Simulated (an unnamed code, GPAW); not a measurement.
# Cutoff, mesh and smearing for 1T-SbSeBr monolayer, part 2 of 3

Wanted: a convergence study on the slab 1T-SbSeBr monolayer. Where a layer proves gapped, the work function hangs on where the smearing puts the Fermi level, and the band edges take its place.

GPAW 26.7.0 and the unnamed code; unnamed-code plane waves; layer without images along its normal, relaxation of atoms and in-plane cell (the session's first sound run).

So far. Step 2 (Relaxing the atoms): The relaxation lowered the energy of the cell by 0.362 eV.

## (3) The slab's potential

The work function is the vacuum plateau of the electrostatic potential less the Fermi level; a dipole layer lets the two faces have plateaus of their own.

This step: GPAW, PAW setups; slab in vacuum (GPAW 26.7.0).

The cell differs from the one that the last finished run ended in (c 29.614 → 19.417 Å).

run.py reads:

```python
import json
import numpy as np
from ase import Atoms
from gpaw import GPAW, PW

slab = Atoms(
    ['Br', 'Sb', 'Se'],
    positions=[
        [2.03951, 1.17751, 8.00000],
        [0.00000, 0.00000, 9.88633],
        [0.00000, 2.35502, 11.41742]],
    cell=[[4.07902, 0.0, -0.0], [-2.03951, 3.53254, 0.0], [-0.0, 0.0, 19.4174]],
    pbc=[True, True, False])

slab.calc = GPAW(mode=PW(400), xc='PBE', kpts={'size': (9, 9, 1), 'gamma': True},
                 occupations={'name': 'fermi-dirac', 'width': 0.05}, nbands='140%',
                 convergence={'density': 1e-05}, maxiter=200,
                 poissonsolver={'dipolelayer': 'xy'},
                 symmetry={'tolerance': 1e-3}, txt='slab.txt')
result = {}
energy = slab.get_potential_energy()
fermi = slab.calc.get_fermi_level()
v = slab.calc.get_electrostatic_potential().mean((0, 1)) - fermi
n = slab.calc.get_pseudo_density().mean((0, 1))
L = slab.cell[2, 2]
z = np.arange(len(v)) * L / len(v)
low, high = slab.positions[:, 2].min(), slab.positions[:, 2].max()
below, above = np.interp([low - 5.8, high + 5.8], z, v)
slopes = [np.interp(x, z, np.gradient(v, z)) for x in (low - 5.8, high + 5.8)]
eps = np.array([[slab.calc.get_eigenvalues(k, s) for k in range(len(slab.calc.get_ibz_k_points()))]
                for s in range(slab.calc.get_number_of_spins())]) - fermi
top, bottom = eps[eps < 0].max(), eps[eps > 0].min()
dipole = slab.get_dipole_moment()[2]
print(f'energy {energy:.4f} eV, Fermi level {fermi:.4f} eV, dipole {dipole:.5f} e A')
print(f'potential 5.8 A off the faces, from the Fermi level: lower {below:.4f} eV, upper {above:.4f} eV')
print(f'slope of the potential there: lower {slopes[0]:.5f}, upper {slopes[1]:.5f} eV/A')
print(f'nearest levels on the mesh: {top:.4f} and {bottom:.4f} eV')
print('magnetic moment', round(slab.get_magnetic_moment(), 3))
result.update(energy=energy, fermi=fermi, dipole=dipole, below=below, above=above, slopes=slopes, edges=[top, bottom],
              z=z.tolist(), v=v.tolist(), n=n.tolist(), positions=slab.positions.tolist(),
              forces=slab.get_forces(apply_constraint=False).tolist(), moments=slab.get_magnetic_moments().tolist())
json.dump(result, open('result.json', 'w'))
```

Started as:

```bash
OMP_NUM_THREADS=1 OPENBLAS_NUM_THREADS=1 python run.py
```

Log:

```text
energy -10.6741 eV, Fermi level -2.2443 eV, dipole 0.03829 e A
potential 5.8 A off the faces, from the Fermi level: lower 5.6006 eV, upper 5.1200 eV
slope of the potential there: lower -0.00003, upper 0.00004 eV/A
nearest levels on the mesh: -0.6429 and 0.5434 eV
magnetic moment 0.0
```

This step gave:

```yaml
dipole_along_the_normal: 0.03829 e·Å
levels_nearest_the_fermi_level_on_the_mesh: -0.6429, 0.5434 eV from the Fermi level
upper_work_function: 5.120 eV
lower_work_function: 5.601 eV
upper_ionisation_energy: 5.763 eV
```

Electrostatic potential energy of an electron (without an applied field's), less the Fermi level, planar mean against z:

```
z (Å)  electrostatic potential energy of an electron (without an applied field's), less the Fermi level, planar mean (eV)
  0.0                                                                                                                5.36
  0.5                                                                                                                5.60
  1.0                                                                                                                5.60
  1.5                                                                                                                5.60
  2.0                                                                                                                5.60
  2.5                                                                                                                5.60
  3.0                                                                                                                5.60
  3.5                                                                                                                5.60
  4.0                                                                                                                5.60
  4.5                                                                                                                5.60
  5.0                                                                                                                5.60
  5.5                                                                                                                5.59
  6.0                                                                                                                5.53
  6.5                                                                                                                5.27
  7.0                                                                                                                3.99
  7.5                                                                                                               -1.60
  8.0                                                                                                               -9.41
  8.5                                                                                                               -3.15
  9.0                                                                                                               -1.17
  9.5                                                                                                               -8.79
 10.0                                                                                                               -13.8
 10.5                                                                                                               -5.94
 11.0                                                                                                               -6.83
 11.5                                                                                                               -11.7
 12.0                                                                                                               -1.12
 12.5                                                                                                                3.63
 13.0                                                                                                                4.78
 13.5                                                                                                                5.04
 14.0                                                                                                                5.10
 14.5                                                                                                                5.12
 15.0                                                                                                                5.12
 15.5                                                                                                                5.12
 16.0                                                                                                                5.12
 16.5                                                                                                                5.12
 17.0                                                                                                                5.12
 17.5                                                                                                                5.12
 18.0                                                                                                                5.12
 18.5                                                                                                                5.12
 19.0                                                                                                                5.13
```

The pseudo valence density, planar mean oscillates, so the rows of the table below give means over windows of 1 Å about each position, cut where the curve ends. Its maxima inside the range that stand out by 2 % of the span (Å: e/Å³): 8.4: 0.304, 9.9: 1.10, 11.9: 0.256. Its minima: 9.1: 0.227, 11.4: 0.153.

Table of pseudo valence density, planar mean by z; means over each step:

z (Å), pseudo valence density, planar mean (e/Å³) and a bar:
```
        4       0.00 
        5       0.00 
        6       0.01 
        7       0.11 ####
        8       0.28 ###########
        9       0.29 ###########
       10       0.77 ##############################
       11       0.29 ###########
       12       0.18 #######
       13       0.02 #
       14       0.00 
       15       0.00
```

The layer is gapped, so the Fermi level lies somewhere inside the gap, set by smearing and numerics, and these work functions are no property of the material; the band edges below the vacuum level are. The potential is flat to 3.7e-5 eV/Å where it is read, so the vacuum is wide enough. The geometry is the other program's minimum; here the largest force on a free atom is 0.011 eV/Å.

## (4) Cutoff 200

The cutoff limits how sharply the smooth valence waves can vary, which tells mostly near the atoms.

run.py, as its differences from that of step 3:

```diff
@@ -14,3 +14,3 @@
 
-slab.calc = GPAW(mode=PW(400), xc='PBE', kpts={'size': (9, 9, 1), 'gamma': True},
+slab.calc = GPAW(mode=PW(200), xc='PBE', kpts={'size': (9, 9, 1), 'gamma': True},
                  occupations={'name': 'fermi-dirac', 'width': 0.05}, nbands='140%',
```

Log:

```text
energy -9.6401 eV, Fermi level -2.2386 eV, dipole 0.03816 e A
potential 5.8 A off the faces, from the Fermi level: lower 5.5954 eV, upper 5.1215 eV
slope of the potential there: lower 0.00043, upper 0.00049 eV/A
nearest levels on the mesh: -0.6406 and 0.5412 eV
magnetic moment 0.0
```

The run finished. A setting was moved off its sound value on purpose, so it serves as a test and not as the result.

The fault put into the input: a cutoff under that of the base run: the energy of the cell lies 1.0 eV from the base value, and the gap on the mesh is 1.18 eV against 1.19 (ecut = 200).

Side by side:

```
                     quantity  this run  sound run  difference
dipole along the normal (e·Å)  0.038165   0.038285     -1.2e-4
     upper work function (eV)    5.1215     5.1200     0.00144
     lower work function (eV)    5.5954     5.6006    -0.00514
 upper ionisation energy (eV)    5.7621     5.7629     -8.4e-4
```

## (5) Cutoff 300

The cutoff limits how sharply the smooth valence waves can vary, which tells mostly near the atoms.

run.py, as its differences from that of step 4:

```diff
@@ -14,3 +14,3 @@
 
-slab.calc = GPAW(mode=PW(200), xc='PBE', kpts={'size': (9, 9, 1), 'gamma': True},
+slab.calc = GPAW(mode=PW(300), xc='PBE', kpts={'size': (9, 9, 1), 'gamma': True},
                  occupations={'name': 'fermi-dirac', 'width': 0.05}, nbands='140%',
```

Log:

```text
energy -10.1614 eV, Fermi level -2.2432 eV, dipole 0.03831 e A
potential 5.8 A off the faces, from the Fermi level: lower 5.6016 eV, upper 5.1197 eV
slope of the potential there: lower -0.00015, upper -0.00006 eV/A
nearest levels on the mesh: -0.6421 and 0.5426 eV
magnetic moment 0.0
```

The run finished. A setting was moved off its sound value on purpose, so it serves as a test and not as the result.

The fault put into the input: a cutoff under that of the base run: the energy of the cell lies 0.51 eV from the base value, and the gap on the mesh is 1.18 eV against 1.19 (ecut = 300).

The two runs compared:

```
                     quantity  this run  sound run  difference
dipole along the normal (e·Å)  0.038306   0.038285      2.1e-5
     upper work function (eV)    5.1197     5.1200     -2.7e-4
     lower work function (eV)    5.6016     5.6006     0.00107
 upper ionisation energy (eV)    5.7618     5.7629    -0.00111
```

## (6) Cutoff 700: ecut = 700

The cutoff limits how sharply the smooth valence waves can vary, which tells mostly near the atoms.

run.py, as its differences from that of step 5:

```diff
@@ -14,3 +14,3 @@
 
-slab.calc = GPAW(mode=PW(300), xc='PBE', kpts={'size': (9, 9, 1), 'gamma': True},
+slab.calc = GPAW(mode=PW(700), xc='PBE', kpts={'size': (9, 9, 1), 'gamma': True},
                  occupations={'name': 'fermi-dirac', 'width': 0.05}, nbands='140%',
```

Log:

```text
energy -10.8136 eV, Fermi level -2.2444 eV, dipole 0.03842 e A
potential 5.8 A off the faces, from the Fermi level: lower 5.6007 eV, upper 5.1185 eV
slope of the potential there: lower 0.00001, upper -0.00000 eV/A
nearest levels on the mesh: -0.6421 and 0.5426 eV
magnetic moment 0.0
```

Numbers from this step:

| Item | Value |
| --- | --- |
| dipole along the normal | 0.03842 e·Å |
| levels nearest the Fermi level on the mesh | -0.6421, 0.5426 eV from the Fermi level |
| upper work function | 5.119 eV |
| upper ionisation energy | 5.761 eV |

Table of electrostatic potential energy of an electron (without an applied field's), less the Fermi level, planar mean by z:

```
z (Å)  electrostatic potential energy of an electron (without an applied field's), less the Fermi level, planar mean (eV)
    0                                                                                                                5.36
    1                                                                                                                5.60
    2                                                                                                                5.60
    3                                                                                                                5.60
    4                                                                                                                5.60
    5                                                                                                                5.60
    6                                                                                                                5.53
    7                                                                                                                3.99
    8                                                                                                               -9.45
    9                                                                                                               -1.13
   10                                                                                                               -13.8
   11                                                                                                               -6.83
   12                                                                                                               -1.11
   13                                                                                                                4.78
   14                                                                                                                5.10
   15                                                                                                                5.12
   16                                                                                                                5.12
   17                                                                                                                5.12
   18                                                                                                                5.12
   19                                                                                                                5.13
```

The pseudo valence density, planar mean oscillates, so the rows of the table below give means over windows of 1 Å about each position, cut where the curve ends. Its maxima inside the range that stand out by 2 % of the span (Å: e/Å³): 8.4: 0.304, 9.9: 1.10, 11.8: 0.261. Its minima: 8.9: 0.224, 11.5: 0.160.

The pseudo valence density, planar mean by z; means over each step:

```
z (Å)  pseudo valence density, planar mean (e/Å³)
    4                                      1.0e-5
    5                                      2.3e-4
    6                                     0.00573
    7                                       0.109
    8                                       0.280
    9                                       0.288
   10                                       0.769
   11                                       0.283
   12                                       0.183
   13                                      0.0237
   14                                     0.00124
   15                                      6.7e-5
```

The highest filled level lies 0.642 eV under the Fermi level, so the ionisation energy from the upper face is 5.119 + 0.642 = 5.761 eV, against 5.763 eV in the base run.

## (7) K mesh 3×3

The mesh in the plane samples the bands: a metal's Fermi level needs it dense, and band edges must lie on it.

run.py, as its differences from that of step 6:

```diff
@@ -14,3 +14,3 @@
 
-slab.calc = GPAW(mode=PW(700), xc='PBE', kpts={'size': (9, 9, 1), 'gamma': True},
+slab.calc = GPAW(mode=PW(400), xc='PBE', kpts={'size': (3, 3, 1), 'gamma': True},
                  occupations={'name': 'fermi-dirac', 'width': 0.05}, nbands='140%',
```

Log:

```text
energy -10.6822 eV, Fermi level -2.4535 eV, dipole 0.03076 e A
potential 5.8 A off the faces, from the Fermi level: lower 5.7552 eV, upper 5.3691 eV
slope of the potential there: lower -0.00003, upper 0.00004 eV/A
nearest levels on the mesh: -0.8069 and 0.7636 eV
magnetic moment 0.0
```

The run finished with changed settings (kpts = [3, 3]); it serves as a test.

Side by side:

```
                     quantity  this run  sound run  difference
dipole along the normal (e·Å)  0.030759   0.038285    -0.00753
     upper work function (eV)    5.3691     5.1200       0.249
     lower work function (eV)    5.7552     5.6006       0.155
 upper ionisation energy (eV)    6.1760     5.7629       0.413
```

The two runs differ clearly in the dipole along the normal: 0.0308 e·Å against 0.0383 e·Å.

## (8) K mesh 5×5

The mesh in the plane samples the bands: a metal's Fermi level needs it dense, and band edges must lie on it.

run.py, as its differences from that of step 7:

```diff
@@ -14,3 +14,3 @@
 
-slab.calc = GPAW(mode=PW(400), xc='PBE', kpts={'size': (3, 3, 1), 'gamma': True},
+slab.calc = GPAW(mode=PW(400), xc='PBE', kpts={'size': (5, 5, 1), 'gamma': True},
                  occupations={'name': 'fermi-dirac', 'width': 0.05}, nbands='140%',
```

Log:

```text
energy -10.6658 eV, Fermi level -2.2824 eV, dipole 0.03789 e A
potential 5.8 A off the faces, from the Fermi level: lower 5.6333 eV, upper 5.1577 eV
slope of the potential there: lower -0.00003, upper 0.00004 eV/A
nearest levels on the mesh: -0.6827 and 0.5870 eV
magnetic moment 0.0
```

The run finished with changed settings (kpts = [5, 5]); it serves as a test.

The two runs compared:

```
                     quantity  this run  sound run  difference
dipole along the normal (e·Å)  0.037894   0.038285     -3.9e-4
     upper work function (eV)    5.1577     5.1200      0.0377
     lower work function (eV)    5.6333     5.6006      0.0328
 upper ionisation energy (eV)    5.8404     5.7629      0.0775
```

One result that differs is the upper ionisation energy, 5.84 eV against 5.76 eV.

(Part 2 of 3 ends here.)

[Logs are printed without paths, hosts, clocks, repeated set-up lines and the standing remarks that a program may print on its own settings, such as how far it seeks lower states.]

[Hosts, paths, dates, database ids (printed as entryN), source tags and the programs' standing remarks are cut or masked in the printed files.]
